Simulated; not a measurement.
# CdPbS3 (model cell, started as cubic perovskite with Pb in the octahedra): phonon inputs changed

Which inputs matter for the phonons of CdPbS3 (model cell, started as cubic perovskite with Pb in the octahedra), and which break the run?

Main program and level: unnamed code; DFT r2SCAN, scalar-relativistic, plane waves, PAW; PAW set soft_1.

The structure was built from a prototype and need not be the compound's stable phase.

### Step 1. The starting structure

Symmetry: Pm-3m, No. 221, cubic system. The conventional cell has a = 5.113 Å, b = 5.113 Å, c = 5.113 Å, α = 90.00°, β = 90.00°, γ = 90.00°. Nearest to Cd lie 12 S at 3.62 Å. Nearest to Pb lie 6 S at 2.56 Å. S has 2 Pb at 2.56 Å nearest. Farther neighbours and most contacts between anions are not listed.

### Step 2. Zone-centre response

The cell comes from relaxations at this level that are not shown. The zone centre comes first: it holds the modes that light can see, as far as symmetry allows. No field response is asked, since the mesh shows no gap.

Input file input.yaml:

```yaml
crystal:
  lattice:
    - [5.1126616353, 0.0, 0.0]
    - [0.0, 5.1126616353, 0.0]
    - [0.0, 0.0, 5.1126616353]
  atoms:
    - { symbol: Cd, position: [0.0, 0.0, 0.0] }
    - { symbol: Pb, position: [0.5, 0.5, 0.5] }
    - { symbol: S, position: [0.5, 0.5, 0.0] }
    - { symbol: S, position: [0.5, 0.0, 0.5] }
    - { symbol: S, position: [0.0, 0.5, 0.5] }
kpoints:
  mp_grid: { grid: [8, 8, 8] }
hamiltonian:
  xc: r2scan
  pseudopotentials: { kind: paw, paw: { folder: soft_1 } }
scf:
  occupations: { method: methfessel_paxton, width: 0.2 }
output:
  eigenvalues: true
phonons:
  method: dfpt
```

Run with:

```bash
$ dft run input.yaml --threads 4 --pin off --max-ram 16384MiB --backend cpu --events-out ev --progress --plain --runs-dir out
```

Numbers of over 12 decimals in the logs are rounded to 6 here.

What it wrote:

```text
Engine: dft, aarch64-unknown-linux-gnu
Pseudopotentials: kind: paw
Pseudopotential: Cd, paw, valence charge 20, recommended cutoff 500 eV (meta_gga), soft_1/Cd.paw
Pseudopotential: Pb, paw, valence charge 14, recommended cutoff 500 eV (meta_gga), soft_1/Pb.paw
Pseudopotential: S, paw, valence charge 6, recommended cutoff 500 eV (meta_gga), soft_1/S.paw
Functional definition: r2SCAN
  parameter k0 = 0.174
  parameter k1 = 0.065
  parameter a1 = 4.9479
  exchange = r2scan_x(k0 = k0, k1 = k1, a1 = a1)
  correlation = r2scan_c
Crystal: 5 atoms, lattice volume = 133.641 Å³
Basis set: ecut = 500 eV, 3407 PW (Γ), exchange–correlation on 200×200×200 points (125 copies of the dense FFT grid, shifted against one another)
Bands: 32, of which v1, the nominal top of the filled ones, is band 26 counted from 1 (25 counted from 0)
Symmetry: 48 space group operations
k-points: 170 of 512 (irreducible under 2 space group operations, time reversal used)
Non-local potential: Cd, projectors of the file, l = 0: 3, l = 1: 2, l = 2: 2, l = 3: 1
Non-local potential: Pb, projectors of the file, l = 0: 2, l = 1: 2, l = 2: 2, l = 3: 1
Non-local potential: S, projectors of the file, l = 0: 2, l = 1: 2, l = 2: 1
PAW form: soft (Blöchl's): semilocal exchange-correlation on the pseudo side does not see the compensation charge
PAW frozen core: Cd, regenerated for the run's functional (the file was generated under x = pbe(κ = 0.804, μ = 0.219515), c = pbe(β = 0.066725))
PAW frozen core: Pb, regenerated for the run's functional (the file was generated under x = pbe(κ = 0.804, μ = 0.219515), c = pbe(β = 0.066725))
PAW frozen core: S, regenerated for the run's functional (the file was generated under x = pbe(κ = 0.804, μ = 0.219515), c = pbe(β = 0.066725))
PAW one-centre angular grid: Cd, 590 points (default); XC on 160 Gauss nodes
PAW one-centre angular grid: Pb, 590 points (default); XC on 160 Gauss nodes
PAW one-centre angular grid: S, 302 points (default); XC on 160 Gauss nodes
Initial density: superposition of atomic densities (chi_scale 0.1, normalization cell, long waves kept (reshape's long-wave potential 0.05 eV rms))
Initial wavefunctions: pseudopotential atomic-orbital guess
Functional: x = r2scan, c = r2scan; τ floored in thin density (d = 2e-4 eV/Å³)
SCF iter   1: F=—  HF=-22907.274343 eV  |F-HF|=—  |Δ(HF+E_count)|=         —  Δρ=4.40e-2  dr2=3.33e0  dr2_τ=1.67e-2  ethr=3.10e-3  ⟨swp⟩=7.8  Hψ=25770  notcnv=0
preconditioner: auto → Kerker (q_TF=auto, 2.331 Å⁻¹)  [metal: Δε(μ)=0.055 eV  Ē_g=12.434 eV  σ=0.200 eV  W_gap=0.23  n_scr=26 (ndim 8)  ℏωp=21.3 eV  f_vac=0.008  D(μ)=4.05/eV (n_scr^D=26)]
SCF iter   2: F=—  HF=-22906.534260 eV  |F-HF|=—  |Δ(HF+E_count)|=   7.40e-1  S|Δr|=    0.00e0  Δρ=2.07e-2  dr2=8.65e-1  dr2_τ=3.09e-2  ethr=3.10e-3  ⟨swp⟩=2.9  Hψ=13404  notcnv=0  defer=143
SCF iter   3: F=—  HF=-22906.434226 eV  |F-HF|=—  |Δ(HF+E_count)|=   1.00e-1  S|Δr|=    0.00e0  Δρ=7.29e-3  dr2=1.20e-1  dr2_τ=1.23e-3  ethr=1.66e-3  ⟨swp⟩=2.6  Hψ=8755  notcnv=0  defer=133
SCF iter   4: F=—  HF=-22906.428859 eV  |F-HF|=—  |Δ(HF+E_count)|=   5.37e-3  S|Δr|=    0.00e0  Δρ=1.93e-3  dr2=7.17e-3  dr2_τ=2.69e-4  ethr=2.32e-4  ⟨swp⟩=2.1  Hψ=9496  notcnv=0  defer=129
SCF iter   5: F=—  HF=-22906.429358 eV  |F-HF|=—  |Δ(HF+E_count)|=   4.99e-4  S|Δr|=    0.00e0  Δρ=6.70e-4  dr2=1.21e-3  dr2_τ=7.88e-5  ethr=1.38e-5  ⟨swp⟩=2.1  Hψ=8559  notcnv=0  defer=129
SCF iter   6: F=—  HF=-22906.429446 eV  |F-HF|=—  |Δ(HF+E_count)|=   8.78e-5  S|Δr|=    0.00e0  Δρ=2.30e-4  dr2=1.22e-4  dr2_τ=3.61e-6  ethr=2.32e-6  ⟨swp⟩=2.3  Hψ=8478  notcnv=0  defer=129
SCF iter   7: F=—  HF=-22906.429479 eV  |F-HF|=—  |Δ(HF+E_count)|=   3.28e-5  S|Δr|=    0.00e0  Δρ=5.89e-5  dr2=4.89e-6  dr2_τ=3.67e-7  ethr=2.34e-7  ⟨swp⟩=2.0  Hψ=8039  notcnv=0  defer=129
SCF iter   8: F=—  HF=-22906.429496 eV  |F-HF|=—  |Δ(HF+E_count)|=   1.68e-5  S|Δr|=    0.00e0  Δρ=1.79e-5  dr2=7.53e-7  dr2_τ=4.12e-8  ethr=9.40e-9  ⟨swp⟩=2.3  Hψ=9838  notcnv=0  defer=129
SCF iter   9: F=—  HF=-22906.429496 eV  |F-HF|=—  |Δ(HF+E_count)|=   8.75e-8  S|Δr|=    0.00e0  Δρ=6.07e-6  dr2=6.65e-8  dr2_τ=1.15e-9  ethr=1.45e-9  ⟨swp⟩=2.0  Hψ=8991  notcnv=0  defer=129
SCF iter  10: F=—  HF=-22906.429496 eV  |F-HF|=—  |Δ(HF+E_count)|=   1.65e-8  S|Δr|=    0.00e0  Δρ=1.97e-6  dr2=6.21e-9  dr2_τ=2.60e-10  ethr=1.28e-10  ⟨swp⟩=2.0  Hψ=8987  notcnv=0  defer=129
SCF iter  11: F=—  HF=-22906.429496 eV  |F-HF|=—  |Δ(HF+E_count)|=  7.89e-10  S|Δr|=    0.00e0  Δρ=5.61e-7  dr2=4.15e-10  dr2_τ=1.49e-11  ethr=1.19e-11  ⟨swp⟩=2.7  Hψ=10434  notcnv=0  defer=129
SCF iter  12: F=—  HF=-22906.429496 eV  |F-HF|=—  |Δ(HF+E_count)|=  5.09e-11  S|Δr|=    0.00e0  Δρ=2.06e-7  dr2=7.35e-11  dr2_τ=3.99e-12  ethr=1.00e-12  ⟨swp⟩=2.2  Hψ=9347  notcnv=0  defer=129
SCF iter  13: F=-22906.429496 eV  HF=-22906.429496 eV  |F-HF|=3.64e-12  |Δ(HF+E_count)|=  1.09e-11  S|Δr|=    0.00e0  Δρ=6.01e-8  dr2=5.94e-12  dr2_τ=3.06e-13  ethr=1.00e-12  ⟨swp⟩=13.6  Hψ=35399  notcnv=0
SCF 1 converged in 13 iterations: F = -22906.429496 eV  dr2 = 5.94e-12
  greatest PAW one-centre occupation: 1.002 electrons in one spin orbital (limit 2), on the Cd atom at site 0 (counted from 0), in its partial waves of l = 0
DFPT response loops at Γ: preconditioner auto → Kerker (q_TF=auto, 2.331 Å⁻¹) (partly filled bands, converged f_vac=0.008); β = 1.00, the filter's whole step (`scf.mixing.beta` (0.50) is not read by the response loops under this deck's `scf.mixing.preconditioner`; to damp them name `kerker` or `kerker_dos`, under which they read `scf.mixing.beta`, and type it under 1.00, their step now; both keys bind the ground state too); Broyden in place of MSR1
SCF converged after 13 iterations
Stability not checked: this state was not tested for a lower state beside it, because cold or Methfessel-Paxton smearing, or corrected tetrahedra, fill the levels in a way that the test cannot read (fill_not_monotonic; see scf.lower_state_search)
Free energy (F): -22906.429496 eV
Harris-Foulkes:  -22906.429496 eV  (|F-HF|=3.64e-12)
Internal energy: -22906.435358 eV  (E = F + TS)
E sigma→0 (E₀):  -22906.430961 eV
Entropy (-TS):   0.005862 eV (1.172 meV/atom)
Fermi energy:    5.711209 eV
--- Per-component energies (eV) ---
  E_band       = -683.036858
  E_kinetic    = 1046.319480
  E_local      = -5660.618806  (includes V_loc(G=0)·N_el)
  E_nonlocal   = 536.563239
  E_hartree    = 2442.203779
  E_xc         = -585.414136
  E_vxc        = -623.097440  (∫ρ·V_xc dr)
  E_paw        = -16404.344188  (= ΣΔE_a)
  E_vpaw       = -904.499707  (= ΣTr[D̂ρ^β])
  E_aug_tail   = 0.000009  (compensation charges beyond the density's cutoff)
  E_vtau       = 37.888750  (kinetic-family band-sum trace: ∫τ·v_τ [+ j·A + Jᵃ·Aᵃ] dr)
  E_ewald      = -4281.215972
  E_core_change = 0.071237  (= ΣΔE_core)
  E_smearing   = 0.005862  (= −TS)
  E_closure    = 0.000000  (closes the sum)
  Σ components = -22906.429496   (vs F -22906.429496, Δ=0.00e0)
--- Band table (eV; the first three rows and the last of 170) ---
  k-point 0: bands = [... 22 lower, 4.8863, 4.8863, 4.9282, 4.9282, 4.9282, 4.9473, 12.6068, 12.6068, ... 2 higher]
  k-point 1: bands = [... 22 lower, 4.8268, 4.8268, 4.8865, 4.9296, 4.9296, 5.7354, 11.7528, 12.1958, ... 2 higher]
  k-point 2: bands = [... 22 lower, 4.6436, 4.6436, 4.7898, 4.9706, 4.9706, 6.5877, 10.7716, 11.7754, ... 2 higher]
  k-point 169: bands = [... 22 lower, 5.3421, 5.3421, 5.9945, 5.9945, 5.9945, 9.5207, 9.5207, 9.5207, ... 2 higher]
--- Phonons (Γ-DFPT): 4 representative perturbations + reference, on 170 of 512 k-points (Σ response iterations 32) ---
  k mesh reduced under 2 symmetry operations, with k and −k counted as one. Each operation leaves every solved perturbation unchanged. A smaller set is not considered because the functional reads the kinetic-energy density
  ASR residual: 7.081e-4 → 0.000e0 eV/Å²; symmetrization residual: 2.630e-5 eV/Å²
  ASR residual per site (eV/Å²): 1.86e-5 5.76e-5 7.08e-4 7.08e-4 7.08e-4
  Γ frequencies (cm⁻¹): -192.13 -192.13 -192.13 -131.72 -131.72 -131.72 -8.89 -8.89 -8.89 0.00 0.00 0.00 343.61 343.61 343.61
  non-analytic LO–TO correction: not included (Born effective charges unavailable; polar crystals: no LO–TO splitting at Γ)
```

The job ended after 7.5 min (4 threads of Arm Neoverse V1, shared host; peak memory 4.1 GiB; 30 min of CPU time).

The column dr2 measures how far the density is from self-consistency, as an energy; F and HF (Harris–Foulkes) agree once it is small.

Numbers from this step:

| Property | Result |
| --- | --- |
| volume per atom | 26.73 Å³ |
| gap on the k-mesh | 0 eV |
| sum-rule residual before enforcement | 7.08e-4 eV/Å² |
| point group | m-3m |
| highest optical mode at the zone centre (no LO-TO term) | 343.6 cm⁻¹ |
| lowest optical zone-centre mode | -192.1 cm⁻¹ |

Patterns of degenerate modes are one choice out of their space. Modes at Γ, with each element's share of the kinetic energy (negative means imaginary):

| mode | frequency (cm⁻¹) | symmetry | Cd % | Pb % | S % |
| --- | --- | --- | --- | --- | --- |
| 1 | -192.1 | T2u | 0 | 0 | 100 |
| 2 | -192.1 | T2u | 0 | 0 | 100 |
| 3 | -192.1 | T2u | 0 | 0 | 100 |
| 4 | -131.7 | T1u | 31 | 1 | 68 |
| 5 | -131.7 | T1u | 31 | 1 | 68 |
| 6 | -131.7 | T1u | 31 | 1 | 68 |
| 7 | -8.9 | T1u | 42 | 42 | 17 |
| 8 | -8.9 | T1u | 42 | 42 | 17 |
| 9 | -8.9 | T1u | 42 | 42 | 17 |
| 10 | 0.0 | acoustic | 27 | 50 | 23 |
| 11 | 0.0 | acoustic | 27 | 50 | 23 |
| 12 | 0.0 | acoustic | 27 | 50 | 23 |
| 13 | 343.6 | T1u | 0 | 8 | 92 |
| 14 | 343.6 | T1u | 0 | 8 | 92 |
| 15 | 343.6 | T1u | 0 | 8 | 92 |

Displacements in mode 3 (-192.1 cm⁻¹), the largest set to 1:
```
Cd1  0.00  0.00  0.00
Pb2  0.00  0.00  0.00
S3   0.05 -0.36  0.00
S4  -0.05  0.00  1.00
S5   0.00  0.36 -1.00
```

Displacements in mode 14 (343.6 cm⁻¹), the largest set to 1:
```
Cd1  0.00  0.00 -0.01
Pb2  0.00 -0.02 -0.11
S3   0.00 -0.02  1.00
S4   0.00  0.15 -0.12
S5   0.00 -0.02 -0.12
```

Before it was imposed, the acoustic sum rule was missed by 7.1e-4 eV/Å². Small misses are needed for a sound result but don't prove that mesh and cutoff are converged. The lowest optical mode is imaginary, 192.1i cm⁻¹, so the energy falls along it.

### Step 3. The dispersion

Stability and thermal properties need the whole zone. Linear response on a 2×2×2 q mesh gives force constants as far as a supercell of that size would.

input.yaml, as its differences from that of step 2:

```diff
@@ -22 +22,8 @@
   method: dfpt
+  qmesh: [2, 2, 2]
+  temperatures: { t_max: 1000, t_step: 50 }
+  qpath:
+    path:
+      - [[0.0, 0.0, 0.0], [0.0, 0.5, 0.0], [0.5, 0.5, 0.0], [0.0, 0.0, 0.0], [0.5, 0.5, 0.5], [0.0, 0.5, 0.0]]
+      - [[0.5, 0.5, 0.5], [0.5, 0.5, 0.0]]
+    npoints: 10
```

What it wrote:

```text
[...]
Crystal: 5 atoms, lattice volume = 133.641 Å³
Basis set: ecut = 500 eV, 3407 PW (Γ), exchange–correlation on 200×200×200 points (125 copies of the dense FFT grid, shifted against one another)
Bands: 32, of which v1, the nominal top of the filled ones, is band 26 counted from 1 (25 counted from 0)
Symmetry: 48 space group operations
k-points: 170 of 512 (irreducible under 2 space group operations, time reversal used)
[...]
SCF iter   1: F=—  HF=-22907.274343 eV  |F-HF|=—  |Δ(HF+E_count)|=         —  Δρ=4.40e-2  dr2=3.33e0  dr2_τ=1.67e-2  ethr=3.10e-3  ⟨swp⟩=7.8  Hψ=25770  notcnv=0
[...]
SCF iter  13: F=-22906.429496 eV  HF=-22906.429496 eV  |F-HF|=3.64e-12  |Δ(HF+E_count)|=  1.09e-11  S|Δr|=    0.00e0  Δρ=6.01e-8  dr2=5.94e-12  dr2_τ=3.06e-13  ethr=1.00e-12  ⟨swp⟩=13.6  Hψ=35399  notcnv=0
SCF 1 converged in 13 iterations: F = -22906.429496 eV  dr2 = 5.94e-12
[...]
Basis set: ecut = 500 eV, 3407 PW (Γ), exchange–correlation on 160×160×160 points (64 copies of the dense FFT grid, shifted against one another)
k-points: 35 of 512
[...]
iter 1 solved again at ethr=2.31e-7 eV; its pass at ethr=3.10e-3 eV (dr2=1.20e-4 eV) is discarded
SCF iter   1: F=—  HF=-22906.429489 eV  |F-HF|=—  |Δ(HF+E_count)|=         —  Δρ=5.25e-7  dr2=2.87e-10  dr2_τ=5.15e-11  ethr=2.31e-7  ⟨swp⟩=4.0  Hψ=9044  notcnv=0
eigensolver tolerance schedule: the retry pair's looser diagonalisation over-reported the residual by 418275.59 of it (diagonalisation noise at an unbounded share of the residual, at the tolerance the schedule requests for it); recorded, not acted on — ethr = c·dr2/N_el stays at c = 1.0e-1
[...]
SCF iter   2: F=—  HF=-22906.429491 eV  |F-HF|=—  |Δ(HF+E_count)|=   2.02e-6  S|Δr|=    0.00e0  Δρ=2.40e-7  dr2=5.62e-11  dr2_τ=3.10e-11  ethr=1.00e-12  ⟨swp⟩=5.1  Hψ=3960  notcnv=0
[...]
SCF iter   4: F=-22906.429491 eV  HF=-22906.429491 eV  |F-HF|=0.00e0  |Δ(HF+E_count)|=  3.64e-12  S|Δr|=    0.00e0  Δρ=5.27e-8  dr2=3.04e-12  dr2_τ=4.14e-13  ethr=1.00e-12  ⟨swp⟩=5.1  Hψ=4068  notcnv=0
SCF 2 converged in 4 iterations: F = -22906.429491 eV  dr2 = 3.04e-12
phonons: the bands overlap, so this run is a metal and interpolates without the dipole-dipole term. If the crystal is really an insulator or semiconductor, its LO-TO splitting is missing
[...]
NSCF: frozen V_eff on 35 k-points
WARN: eigensolver did not converge (k=16): 1 band(s) unlocked after 2 eigensolves, warm-restarted (20 sweeps on the last) at ethr=1.97e-12 eV (storage-precision floor; scheduled 1.00e-12 eV) (lowest unlocked band 31, counted from 0; max residual 3.74e-5 eV among the unlocked bands, 3.74e-5 eV over every band; other slots of this pass that fall short are told together in one closing line; warning suppressed until the next SCF loop or pass starts)
[...]
SCF converged after 13 iterations
[...]
Free energy (F): -22906.429496 eV
[...]
Internal energy: -22906.435358 eV  (E = F + TS)
E sigma→0 (E₀):  -22906.430961 eV
Entropy (-TS):   0.005862 eV (1.172 meV/atom)
Fermi energy:    5.711209 eV
[...]
--- Band table (eV; the first three rows and the last of 170) ---
  k-point 0: bands = [... 22 lower, 4.8863, 4.8863, 4.9282, 4.9282, 4.9282, 4.9473, 12.6068, 12.6068, ... 2 higher]
  k-point 1: bands = [... 22 lower, 4.8268, 4.8268, 4.8865, 4.9296, 4.9296, 5.7354, 11.7528, 12.1958, ... 2 higher]
  k-point 2: bands = [... 22 lower, 4.6436, 4.6436, 4.7898, 4.9706, 4.9706, 6.5877, 10.7716, 11.7754, ... 2 higher]
  k-point 169: bands = [... 22 lower, 5.3421, 5.3421, 5.9945, 5.9945, 5.9945, 9.5207, 9.5207, 9.5207, ... 2 higher]
[...]
ASR residual: 7.081e-4 → 0.000e0 eV/Å²; symmetrization residual: 2.630e-5 eV/Å²
  ASR residual per site (eV/Å²): 1.86e-5 5.76e-5 7.08e-4 7.08e-4 7.08e-4
[...]
--- Phonons (arbitrary-q DFPT): 4 irreducible q on the 2×2×2 mesh ---
  q = [0.0000, 0.0000, 0.0000] (star 1, of the zone-centre solve; hermiticity 4.21e-6, symmetrization 1.83e-7): -192.13 -192.13 -192.13 -131.72 -131.72 -131.72 -8.89 -8.89 -8.89 0.00 0.00 0.00 343.61 343.61 343.61
  q = [0.0000, 0.0000, -0.5000] (star 3, 9 solved perturbations in 975 linear systems a pass and spin channel, the states on 125 of 512 k-point pairs; hermiticity 4.92e-6, symmetrization 2.19e-12): -201.78 -157.48 -141.33 -141.33 -134.66 -134.66 -60.24 -46.82 -46.82 27.55 27.55 125.42 303.66 345.57 345.57
[...]
sum rule: each row above includes the acoustic sum rule's correction from the zone centre's row sums; it moved no ω² by more than (2.45 cm⁻¹)²
  mesh force constants: q→R imaginary residual 4.49e-18; ASR residual 7.081e-4 → 0.000e0 eV/Å²; symmetrization residual 1.954e-14 eV/Å²
  interpolated dispersion: 62 rows × 15 modes
  density of states and harmonic sums: on the 12×12×12 q-mesh, interpolated from the force constants of a 2×2×2 supercell (no non-analytic term)
  largest difference from the sums on the solved wave vectors: F 1.38e-1 eV, S 1.89e-4 and C_V 5.22e-5 eV/K
  zero-point energy: 0.077723 eV/cell   skipped modes (ω ≤ 0): 700, of them read as no rigid motion or as one in doubt: 697 (8.405e0 modes/cell left out, lowest -201.78 cm⁻¹)   left out of the sums: 5.60e-1 of the cell's modes: C_V's classical limit lies that fraction below 3 k_B per atom; for a crystal, a wire or a layer, F and S can be off by more, and a phonons.interpolated_qmesh denser along its periods is the remedy for the sampling
```

Elapsed: 34 min, on 4 threads; peak memory 4.1 GiB.

This step gave:

```yaml
lowest_frequency_on_the_path: -201.8 cm⁻¹
highest_frequency_on_the_path_or_at_a_solved_wavevector: 360.6 cm⁻¹
lowest_mode_on_the_q_mesh_acoustic_modes_at_gamma_apart: -201.8 cm⁻¹
```

Frequencies (cm⁻¹) solved at each irreducible wavevector; negative means imaginary. Frequencies by wavevector, by row:

```csv
q in reciprocal lattice units,star,mode 1,mode 2,mode 3,mode 4,mode 13,mode 14,mode 15
0 0 0,1,-192.1,-192.1,-192.1,-131.7,343.6,343.6,343.6
0 0 -0.5,3,-201.8,-157.5,-141.3,-141.3,303.7,345.6,345.6
0 -0.5 -0.5,3,-192.2,-168.1,-168.1,-127.1,286.5,328.4,346
-0.5 -0.5 -0.5,1,-195,-195,-195,-113.9,287.1,287.1,360.6
```

Symmetry leaves 4 wavevectors to solve. The lowest mode among them, the acoustic zeros apart, lies at q = (0, 0, -0.5) and is imaginary, 201.8i cm⁻¹, so the energy falls along it.

### Step 4. Test: a path without a q mesh

The change under test: a path without a q mesh. Against the base run the input also has a cap on SCF iterations.

This step: DFT r2SCAN, scalar-relativistic, plane waves, PAW.

input.yaml, the sections that differ from step 3:

```yaml
scf:
  occupations: { method: methfessel_paxton, width: 0.2 }
  max_iter: 80
phonons:
  method: dfpt
  qpath: { path: [[0, 0, 0], [0.5, 0, 0]], npoints: 10 }
# crystal, kpoints, hamiltonian, output: as in step 3
```

What it wrote:

```text
Error: invalid value for `phonons.qpath`: set with method: dfpt but no qmesh — the dispersion is interpolated from the force constants that qmesh's solves give; without qmesh the run has at most the zone centre's force constants, and it interpolates nothing from them; set qmesh ([4, 4, 4], say), the mesh of wave vectors that is solved, alongside qpath
```

Run time: 0.02 s. Hardware: 4 threads; peak memory 0.031 GiB.

The input was rejected at the start.

The program's message: “Error: invalid value for `phonons.qpath`: set with method: dfpt but no qmesh — the dispersion is interpolated from the force constants that qmesh's solves give; without qmesh the run has at most the z …”

The fault put into the input: a path without a q mesh.

### Step 5. Outcome

```json
{
  "highest optical mode at the zone centre (no LO-TO term), base": "344 cm⁻¹",
  "lowest optical zone-centre mode, base": "-192 cm⁻¹"
}
```

**Reading.** With a path without a q mesh the run was refused at the start: a path without a q mesh. The base run itself has imaginary modes: it ran to its end, but the structure is not a minimum. With no gap, or one that is small against the smearing, the frequencies hang on the k mesh and the smearing, most of all near Kohn anomalies. Spin-orbit coupling is left out, which can matter for the heavy elements here. A phonon run warned that its eigensolver left some bands unconverged in a pass. The starting cell was built on a prototype and not taken from a measurement, so the phase need not exist. These are harmonic frequencies at zero temperature: anharmonic shifts, linewidths and thermal expansion are left out.

[Logs are printed without paths, hosts, clocks, repeated set-up lines and the standing remarks that a program may print on its own settings, such as how far it seeks lower states.]

[Hosts, paths, dates, database ids (printed as entryN), source tags and the programs' standing remarks are cut or masked in the printed files.]
